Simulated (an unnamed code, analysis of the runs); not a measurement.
# Scatterers in a linear C chain, part 3 of 5

Which defect blocks the current most, and in which spin?

unnamed code; DFT LDA, plane waves, PAW; relaxation of a chain's period (the session's first sound run).

So far, transmission at the energy nearest the Fermi level, one spin: step 5 (the open system, 18 atoms, defect HH set into the chain) 0.0329.

## Step 6: Landauer integrals, 18 atoms

This step: Landauer integrals over the computed T(E), interpolated linearly between its energies (analysis of the runs above).

Conductance and thermopower are moments of T(E) over the thermal window; sliding the window along E stands for a gate that leaves T(E) rigid.

This step gave:

```yaml
conductance_at_300_k_interpolated_from_t_e: 0.03293 G₀
thermopower_at_300_k: -2.469 μV/K
lorenz_number_over_l0: 1.000
```

T(E) held rigid; rough near sharp steps of T(E). Table of conductance at 300 K by shift of the leads' level:

```csv
shift of the leads' level (eV),conductance at 300 K (G₀)
-1.6,0.0263
-1.4,0.0256
-1.2,0.0255
-1.0,0.0259
-0.8,0.0266
-0.6,0.0278
-0.4,0.0292
-0.2,0.0309
0.0,0.0329
0.2,0.0354
0.4,0.0384
0.6,0.0421
0.8,0.0469
1.0,0.0530
1.2,0.0608
1.4,0.0709
1.6,0.0836
```

T(E) held rigid; rough near sharp steps of T(E). Thermopower at 300 K against shift of the leads' level:

```csv
shift of the leads' level (eV),thermopower at 300 K (μV/K)
-1.6,1.35
-1.4,0.598
-1.2,-0.164
-1.0,-0.818
-0.8,-1.32
-0.6,-1.69
-0.4,-1.97
-0.2,-2.21
0.0,-2.47
0.2,-2.79
0.4,-3.18
0.6,-3.66
0.8,-4.20
1.0,-4.77
1.2,-5.34
1.4,-5.86
1.6,-6.27
```

The two levels move by half the bias each and T(E) is held rigid. The current from the zero-bias T(E) by bias:

```csv
bias (V),current from the zero-bias T(E) (μA)
0.000,0
0.100,0.255
0.200,0.511
0.300,0.766
0.400,1.02
0.500,1.28
0.600,1.54
0.700,1.80
0.800,2.06
0.900,2.32
1.000,2.59
1.100,2.85
1.200,3.12
1.300,3.39
1.400,3.67
1.500,3.95
1.600,4.23
1.700,4.52
1.800,4.81
1.900,5.11
2.000,5.41
```

By hand, Mott's formula: S = −(π²k²T/3e) d ln T/dE, and π²k²T/3e = 7.33 μV/K × eV at 300 K. The computed T is 0.0321 at -0.075 eV and 0.0337 at +0.065 eV, so d ln T/dE ≈ 0.336 per eV and S ≈ -2.46 μV/K, against -2.47 from the integrals.

The thermopower is -2.47 μV/K. The Lorenz ratio is 1.00, where the Wiedemann-Franz law gives 1. Moving the level by up to 0.1 eV either way gives -2.6 to -2.3 μV/K.

## Step 7: Relaxing the junction, 17 atoms, defect H set into the chain

This step: DFT LDA, plane waves, PAW; relaxation of a junction in a chain, ends held (unnamed code).

System of this step: linear C chain, H set into the chain. The cell holds 17 atoms: 16 C and 1 H. Cell: a = 7.500 Å, b = 7.500 Å, c = 21.026 Å, α = 90.0°, β = 90.0°, γ = 90.0°. Regions: held atoms, 7 atoms (7 C); free atoms, 10 atoms (9 C and 1 H). Vacuum lies along a and b. The structure's axis is c.

10 atoms at the defect are free to relax, while 7 stay where the perfect chain has them, so that the ends still repeat as a lead.

File input.yaml:

```yaml
crystal:
  lattice:
    - [7.5, 0.0, 0.0]
    - [0.0, 7.5, 0.0]
    - [0.0, 0.0, 21.0261574274]
  atoms:
    - { symbol: C, position: [0.5, 0.5, 0.0] }
    - { symbol: C, position: [0.5, 0.5, 0.060658841] }
    - { symbol: C, position: [0.5, 0.5, 0.121317682] }
    - { symbol: C, position: [0.5, 0.5, 0.181976523] }
    - { symbol: C, position: [0.5, 0.5, 0.242635364] }
    - { symbol: C, position: [0.5, 0.5, 0.303294205] }
    - { symbol: C, position: [0.5, 0.5, 0.363953046] }
    - { symbol: C, position: [0.5, 0.5, 0.424611887] }
    - { symbol: C, position: [0.5, 0.5, 0.485270728] }
    - { symbol: C, position: [0.5, 0.5, 0.575388113] }
    - { symbol: C, position: [0.5, 0.5, 0.636046954] }
    - { symbol: C, position: [0.5, 0.5, 0.696705795] }
    - { symbol: C, position: [0.5, 0.5, 0.757364636] }
    - { symbol: C, position: [0.5, 0.5, 0.818023477] }
    - { symbol: C, position: [0.5, 0.5, 0.878682318] }
    - { symbol: C, position: [0.5, 0.5, 0.939341159] }
    - { symbol: H, position: [0.5, 0.5, 0.533615272] }
kpoints:
  mp_grid: { grid: [1, 1, 3] }
scf:
  occupations: { method: fermi_dirac, width: 0.05 }
hamiltonian:
  xc: lda
relax:
  constraints: [{ sites: [0, 1, 2, 3, 13, 14, 15] }]
  f_tol: 0.03
  max_steps: 40
```

Started as:

```
$ dft run input.yaml --threads 4 --pin off --max-ram 8192MiB --backend cpu --events-out ev --progress --plain --runs-dir out
```

Numbers of over 12 decimals in the logs are rounded to 6 here.

What it wrote:

```text
[...]
Crystal: 17 atoms, lattice volume = 1182.721 Å³
Basis set: ecut = 420 eV, 23087 PW (Γ)
Bands: 50, of which v1, the nominal top of the filled ones, is band 33 counted from 1 (32 counted from 0)
Symmetry: 8 space group operations
[...]
k-points: 2 of 3 (time reversal used)
[...]
SCF iter   1: F=—  HF=-3875.730758 eV  |F-HF|=—  |Δ(HF+E_count)|=         —  Δρ=2.06e-2  dr2=1.26e1  ethr=1.77e-3  ⟨swp⟩=13.5  Hψ=685  notcnv=0  defer=9
[...]
SCF iter  12: F=-3874.401152 eV  HF=-3874.401148 eV  |F-HF|=4.34e-6  |Δ(HF+E_count)|=   1.61e-5  Δρ=4.43e-5  dr2=2.11e-5  ethr=3.46e-8  ⟨swp⟩=4.0  Hψ=274  notcnv=0
SCF 1 converged in 12 iterations: F = -3874.401152 eV  dr2 = 2.11e-5
[...]
relax step   1: F+E_penalty+E_count = -3874.40115233 eV  Δ(F+E_penalty+E_count) = +0.000e0 eV  max|allowed force component| = 2.060e1 eV/Å  Δτ_max = 0.0000 Å  (12 SCF iters, dr2 threshold 2.25e-5 eV, accepted)
[...]
SCF iter   1: F=—  HF=-3877.767619 eV  |F-HF|=—  |Δ(HF+E_count)|=         —  Δρ=1.52e-2  dr2=3.82e0  ethr=3.10e-3  ⟨swp⟩=5.0  Hψ=319  notcnv=0  defer=12
[...]
SCF iter  14: F=-3877.313467 eV  HF=-3877.313453 eV  |F-HF|=1.39e-5  |Δ(HF+E_count)|=   3.99e-5  Δρ=6.48e-5  dr2=4.58e-5  ethr=1.54e-7  ⟨swp⟩=2.5  Hψ=313  notcnv=0
SCF 2 converged in 14 iterations: F = -3877.313467 eV  dr2 = 4.58e-5
[...]
relax step   2: F+E_penalty+E_count = -3877.31346722 eV  Δ(F+E_penalty+E_count) = -2.912e0 eV  max|allowed force component| = 8.235e0 eV/Å  Δτ_max = 0.1322 Å  (14 SCF iters, dr2 threshold 1.00e-4 eV, accepted)
SCF iter   1: F=—  HF=-3878.479782 eV  |F-HF|=—  |Δ(HF+E_count)|=         —  Δρ=1.73e-2  dr2=2.87e0  ethr=3.10e-3  ⟨swp⟩=6.0  Hψ=375  notcnv=0  defer=10
[...]
SCF iter   8: F=-3877.775793 eV  HF=-3877.775830 eV  |F-HF|=3.72e-5  |Δ(HF+E_count)|=   1.81e-5  Δρ=3.33e-5  dr2=5.45e-5  ethr=1.54e-7  ⟨swp⟩=3.0  Hψ=374  notcnv=0
SCF 3 converged in 8 iterations: F = -3877.775793 eV  dr2 = 5.45e-5
[...]
relax step   3: F+E_penalty+E_count = -3877.77579269 eV  Δ(F+E_penalty+E_count) = -4.623e-1 eV  max|allowed force component| = 6.721e0 eV/Å  Δτ_max = 0.2000 Å  (8 SCF iters, dr2 threshold 1.00e-4 eV, accepted)
[...]
relax step   4: F+E_penalty+E_count = -3878.16126199 eV  Δ(F+E_penalty+E_count) = -3.855e-1 eV  max|allowed force component| = 3.788e0 eV/Å  Δτ_max = 0.0961 Å  (10 SCF iters, dr2 threshold 1.00e-4 eV, accepted)
[...]
relax step   5: F+E_penalty+E_count = -3878.26890023 eV  Δ(F+E_penalty+E_count) = -1.076e-1 eV  max|allowed force component| = 4.563e-1 eV/Å  Δτ_max = 0.0477 Å  (7 SCF iters, dr2 threshold 1.00e-4 eV, accepted)
[...]
relax step   6: F+E_penalty+E_count = -3878.26918177 eV  Δ(F+E_penalty+E_count) = -2.815e-4 eV  max|allowed force component| = 4.454e-1 eV/Å  Δτ_max = 0.0051 Å  (7 SCF iters, dr2 threshold 1.30e-5 eV, accepted)
[...]
relax step   7: F+E_penalty+E_count = -3878.27025100 eV  Δ(F+E_penalty+E_count) = -1.069e-3 eV  max|allowed force component| = 2.357e-2 eV/Å  Δτ_max = 0.0028 Å  (5 SCF iters, dr2 threshold 1.24e-5 eV, accepted)
[...]
SCF iter   5: F=-3878.270253 eV  HF=-3878.270253 eV  |F-HF|=2.26e-8  |Δ(HF+E_count)|=   5.08e-9  Δρ=1.02e-6  dr2=3.67e-8  ethr=1.54e-10  ⟨swp⟩=4.0  Hψ=290  notcnv=0
SCF 8 converged in 5 iterations: F = -3878.270253 eV  dr2 = 3.67e-8
relax step   8: F+E_penalty+E_count = -3878.27025302 eV  Δ(F+E_penalty+E_count) = -2.018e-6 eV  max|allowed force component| = 2.223e-2 eV/Å  Δτ_max = 0.0000 Å  (5 SCF iters, accepted)
SCF converged after 5 iterations
Free energy (F): -3878.270253 eV
[...]
Internal energy: -3878.183146 eV  (E = F + TS)
E sigma→0 (E₀):  -3878.226699 eV
Entropy (-TS):   -0.087107 eV (-5.124 meV/atom)
Fermi energy:    -4.477273 eV
[...]
--- Forces (eV/Å), atoms counted from 1 ---
  atom   1  C     -0.00000000     0.00000000    -1.54150730
  atom   2  C     -0.00000000     0.00000000     1.71997412
  atom   3  C     -0.00000000     0.00000000    -2.17377584
  atom   4  C     -0.00000000     0.00000000    -3.60499809
  atom   5  C      0.00000000     0.00000000     0.02223075
  atom   6  C     -0.00000000     0.00000000    -0.01280890
  atom   7  C     -0.00000000     0.00000000    -0.01907195
  atom   8  C      0.00000000     0.00000000     0.01928003
  atom   9  C     -0.00000000     0.00000000     0.00577131
  atom  10  C     -0.00000000     0.00000000    -0.01889299
  atom  11  C     -0.00000000     0.00000000     0.00572303
  atom  12  C      0.00000000     0.00000000     0.01741127
  atom  13  C      0.00000000     0.00000000     0.02081458
  atom  14  C     -0.00000000     0.00000000     5.61408560
  atom  15  C     -0.00000000     0.00000000    -1.56073168
  atom  16  C      0.00000000     0.00000000     1.50343631
  atom  17  H      0.00000000     0.00000000     0.00302822
  max |Σ_I F_I| component: 3.15e-5 eV/Å
--- Relaxed structure (8 steps of the walk, 8 accepted, 0 SCFs on fresh bases) ---
  F+E_penalty+E_count = -3878.27025302 eV   max|allowed force component| = 2.223e-2 eV/Å
  atoms:
    - { symbol: C, position: [0.5, 0.5, 0.0] }
    - { symbol: C, position: [0.5, 0.5, 0.060659] }
    - { symbol: C, position: [0.5, 0.5, 0.121318] }
    - { symbol: C, position: [0.5, 0.5, 0.181976523] }
    - { symbol: C, position: [0.5, 0.5, 0.239374] }
    - { symbol: C, position: [0.5, 0.5, 0.298283] }
    - { symbol: C, position: [0.5, 0.5, 0.355467] }
    - { symbol: C, position: [0.5, 0.5, 0.414876] }
    - { symbol: C, position: [0.5, 0.5, 0.471909] }
    - { symbol: C, position: [0.5, 0.5, 0.585621] }
    - { symbol: C, position: [0.5, 0.5, 0.642733] }
    - { symbol: C, position: [0.5, 0.5, 0.702045] }
    - { symbol: C, position: [0.5, 0.5, 0.759390] }
    - { symbol: C, position: [0.5, 0.5, 0.818023] }
    - { symbol: C, position: [0.5, 0.5, 0.878682] }
    - { symbol: C, position: [0.5, 0.5, 0.939341159] }
    - { symbol: H, position: [0.5, 0.5, 0.528536] }
```

Elapsed: 12 s, on 4 threads of AMD EPYC 9R14 (Zen 4), shared host; peak memory 0.93 GiB; 45 s of CPU time.

Relaxation path:

```csv
step,energy less that of the first step (eV),largest force component (eV/Å)
1,0.0000,20.5971
2,-2.9123,8.2349
3,-3.3746,6.7210
4,-3.7601,3.7880
5,-3.8677,0.4563
6,-3.8680,0.4454
7,-3.8691,0.0236
8,-3.8691,0.0222
```

The run keeps the 8 symmetry operations that it works with, so distortions that break them were not tested.

The atoms that moved most (Å):

```csv
atom,dx,dy,dz,length
C9,0.000,0.000,-0.281,0.281
C10,0.000,0.000,0.215,0.215
C8,0.000,0.000,-0.205,0.205
C7,0.000,0.000,-0.178,0.178
C11,0.000,0.000,0.141,0.141
C12,0.000,0.000,0.112,0.112
H17,0.000,0.000,-0.107,0.107
C6,0.000,0.000,-0.105,0.105
```

The relaxed structure:

```cif
data_structure
_symmetry_space_group_name_H-M 'P 1'
_symmetry_Int_Tables_number 1
_cell_length_a 7.5000
_cell_length_b 7.5000
_cell_length_c 21.0262
_cell_angle_alpha 90.000
_cell_angle_beta 90.000
_cell_angle_gamma 90.000
_cell_volume 1182.72
loop_
_atom_site_label
_atom_site_type_symbol
_atom_site_fract_x
_atom_site_fract_y
_atom_site_fract_z
_atom_site_occupancy
C1 C 0.50000 0.50000 0.00000 1
C2 C 0.50000 0.50000 0.06066 1
C3 C 0.50000 0.50000 0.12132 1
C4 C 0.50000 0.50000 0.18198 1
C5 C 0.50000 0.50000 0.23937 1
C6 C 0.50000 0.50000 0.29828 1
C7 C 0.50000 0.50000 0.35547 1
C8 C 0.50000 0.50000 0.41488 1
C9 C 0.50000 0.50000 0.47191 1
C10 C 0.50000 0.50000 0.58562 1
C11 C 0.50000 0.50000 0.64273 1
C12 C 0.50000 0.50000 0.70205 1
C13 C 0.50000 0.50000 0.75939 1
C14 C 0.50000 0.50000 0.81802 1
C15 C 0.50000 0.50000 0.87868 1
C16 C 0.50000 0.50000 0.93934 1
H17 H 0.50000 0.50000 0.52854 1
```

Numbers from this step:

* energy at zero smearing: -3878.2267 eV

The largest force component on a free atom ends at 0.022 eV/Å, under the limit of 0.03. H ends nearest to C at 1.19 Å and C at 1.20 Å.

## Step 8: Transmission between the leads, 17 atoms, defect H set into the chain

This step: DFT LDA, plane waves, PAW; transmission of a junction in a chain (unnamed code).

The transmission is computed for this geometry in the same way.

File input.yaml:

```yaml
crystal:
  lattice:
    - [7.5, 0.0, 0.0]
    - [0.0, 7.5, 0.0]
    - [0.0, 0.0, 21.0261574274]
  atoms:
    - { symbol: C, position: [0.5, 0.5, 0.0] }
    - { symbol: C, position: [0.5, 0.5, 0.060658841] }
    - { symbol: C, position: [0.5, 0.5, 0.121317682] }
    - { symbol: C, position: [0.5, 0.5, 0.181976523] }
    - { symbol: C, position: [0.5, 0.5, 0.2393736815] }
    - { symbol: C, position: [0.5, 0.5, 0.2982833154] }
    - { symbol: C, position: [0.5, 0.5, 0.355466979] }
    - { symbol: C, position: [0.5, 0.5, 0.4148759371] }
    - { symbol: C, position: [0.5, 0.5, 0.4719090815] }
    - { symbol: C, position: [0.5, 0.5, 0.5856211417] }
    - { symbol: C, position: [0.5, 0.5, 0.6427327042] }
    - { symbol: C, position: [0.5, 0.5, 0.7020453578] }
    - { symbol: C, position: [0.5, 0.5, 0.7593895916] }
    - { symbol: C, position: [0.5, 0.5, 0.818023477] }
    - { symbol: C, position: [0.5, 0.5, 0.878682318] }
    - { symbol: C, position: [0.5, 0.5, 0.939341159] }
    - { symbol: H, position: [0.5, 0.5, 0.5285359986] }
kpoints:
  mp_grid: { grid: [1, 1, 6] }
scf:
  occupations: { method: fermi_dirac, width: 0.05 }
hamiltonian:
  xc: lda
output:
  transmission:
    e_range: [-2, 2]
    de: 0.035
    kmesh: [1, 1]
    reduced_basis: true
    leads: [[15, 0]]
  dos: { projected: true, e_range: [-4, 3] }
  write_potential: true
  write_density: true
  volumetric_format: npy
```

What it wrote:

```text
[...]
Crystal: 17 atoms, lattice volume = 1182.721 Å³
Basis set: ecut = 420 eV, 23087 PW (Γ)
Bands: 50, of which v1, the nominal top of the filled ones, is band 33 counted from 1 (32 counted from 0)
Symmetry: 8 space group operations
[...]
k-points: 4 of 6 (time reversal used)
[...]
SCF iter   1: F=—  HF=-3878.349561 eV  |F-HF|=—  |Δ(HF+E_count)|=         —  Δρ=6.68e-3  dr2=8.94e-1  ethr=1.77e-3  ⟨swp⟩=14.8  Hψ=1405  notcnv=0  defer=19
[...]
SCF iter  13: F=-3878.263415 eV  HF=-3878.263415 eV  |F-HF|=7.03e-9  |Δ(HF+E_count)|=   2.52e-8  Δρ=8.62e-7  dr2=1.96e-8  ethr=1.54e-10  ⟨swp⟩=24.2  Hψ=1152  notcnv=0
SCF 1 converged in 13 iterations: F = -3878.263415 eV  dr2 = 1.96e-8
[...]
transmission: 27 of 162 steps passed
transmission: 54 of 162 steps passed
[...]
transmission: 162 of 162 steps passed
[...]
SCF converged after 13 iterations
Free energy (F): -3878.263415 eV
[...]
Internal energy: -3878.166121 eV  (E = F + TS)
E sigma→0 (E₀):  -3878.214768 eV
Entropy (-TS):   -0.097294 eV (-5.723 meV/atom)
Fermi energy:    -4.479106 eV
[...]
--- Band table (eV) ---
  k-point 0: bands = [... 29 lower, -5.7751, -4.6359, -4.4568, -4.4568, -3.3547, -3.3547, -1.4855, -1.4855, ... 13 higher]
  k-point 1: bands = [... 29 lower, -5.7311, -4.6360, -4.5152, -4.5152, -3.2869, -3.2869, -1.5866, -1.5866, ... 13 higher]
  k-point 2: bands = [... 29 lower, -5.6416, -4.6361, -4.6283, -4.6283, -3.1511, -3.1511, -1.7691, -1.7691, ... 13 higher]
  k-point 3: bands = [... 29 lower, -5.5944, -4.6855, -4.6855, -4.6360, -3.0802, -3.0802, -1.8580, -1.8580, ... 13 higher]
--- Transmission ---
  basis      : 497 plane waves across, 27 finite elements along
  points     : 1, standing for a mesh of 1 x 1
[...]
filled         : 286.0 meV under the level at which it is neutral
    channels       : 2.000000e0 a spin
[...]
junction   : crystal 0 to crystal 0, 0.11 to 19.86 Å
    transmission   : 1.681887e-1 a spin
[...]
conductance    : 2.3157e13 S/m² at 300 K (2.3156e13 on every other energy)
[...]
resistance     : 3.9553e-2 Ω µm² beyond half of each lead's own
```

The job ended after 15 s (4 threads; peak memory 1.3 GiB; 48 s of CPU time).

This step gave:

```
energy at zero smearing                                      : -3878.2148 eV
transmission at the energy nearest the Fermi level, one spin : 0.1682
step of the lead's Hamiltonian                               : 10.8 meV
conductance of the junction                                  : 0.1681 G₀
```

The transmission, one spin by energy, zero at the Fermi level:

```csv
energy (eV),"transmission, one spin"
-2.00,0.0887
-1.90,0.0965
-1.79,0.105
-1.69,0.113
-1.58,0.121
-1.48,0.130
-1.37,0.137
-1.23,0.146
-1.12,0.152
-1.02,0.157
-0.92,0.162
-0.81,0.165
-0.70,0.167
-0.60,0.169
-0.49,0.170
-0.39,0.170
-0.35,0.170
-0.28,0.170
-0.18,0.170
-0.07,0.169
-0.01,0.168
0.07,0.167
0.17,0.166
0.28,0.165
0.38,0.163
0.48,0.162
0.59,0.161
0.69,0.160
0.80,0.160
0.91,0.160
1.01,0.160
1.11,0.161
1.22,0.162
1.36,0.165
1.47,0.167
1.57,0.171
1.68,0.175
1.78,0.180
1.89,0.186
1.99,0.193
```

The open channels of the lead, one spin stays at 2 for energy from -2 to 1.99 eV.

Projected DOS an atom over height of the atomic layer and energy from the Fermi level.  broadened by a Gaussian of 0.15 eV, since few k-points sample the long cell.

Ten even steps from '_' (0.00 states/eV) to '@' (3.19 states/eV), each cell a mean:
```
....::__::__::__::__::__::__::__..
..__..__..__..__::__::__::__::__..
__________________________________
__________________________________
__________________________________
____..______..__--__--__..__..____
....::....__::__@@__@@__::__::....
________________==__==____________
__________________________________
__________________________________
....__::__::__::--__::..__::__::__
....__..__..__..::__....__..__..__
__________________________________
__________________________________
__..--__....__::::__::--__::..__--
____..__....__....__....__....__..
__________________________________
....____..____..______..____..____
::--__..::__..--..__..--..__--::__
__________________________________
____....____....______....____....
____--==____====..____::::____--==
```
Columns: height of the atomic layer (Å) from 0 to 19.8; rows upwards: energy from the Fermi level (eV) from -3.98 to 1.47.

The conductance is 0.168 G₀, with 2 channels a spin open in the lead. The lead's Hamiltonian steps by 10.8 meV, which the program lets pass, though it counts in the error estimate.

[end of part 3 of 5]

[Logs are printed without paths, hosts, clocks, repeated set-up lines and the standing remarks that a program may print on its own settings, such as how far it seeks lower states.]

[Hosts, paths, dates, database ids (printed as entryN), source tags and the programs' standing remarks are cut or masked in the printed files.]
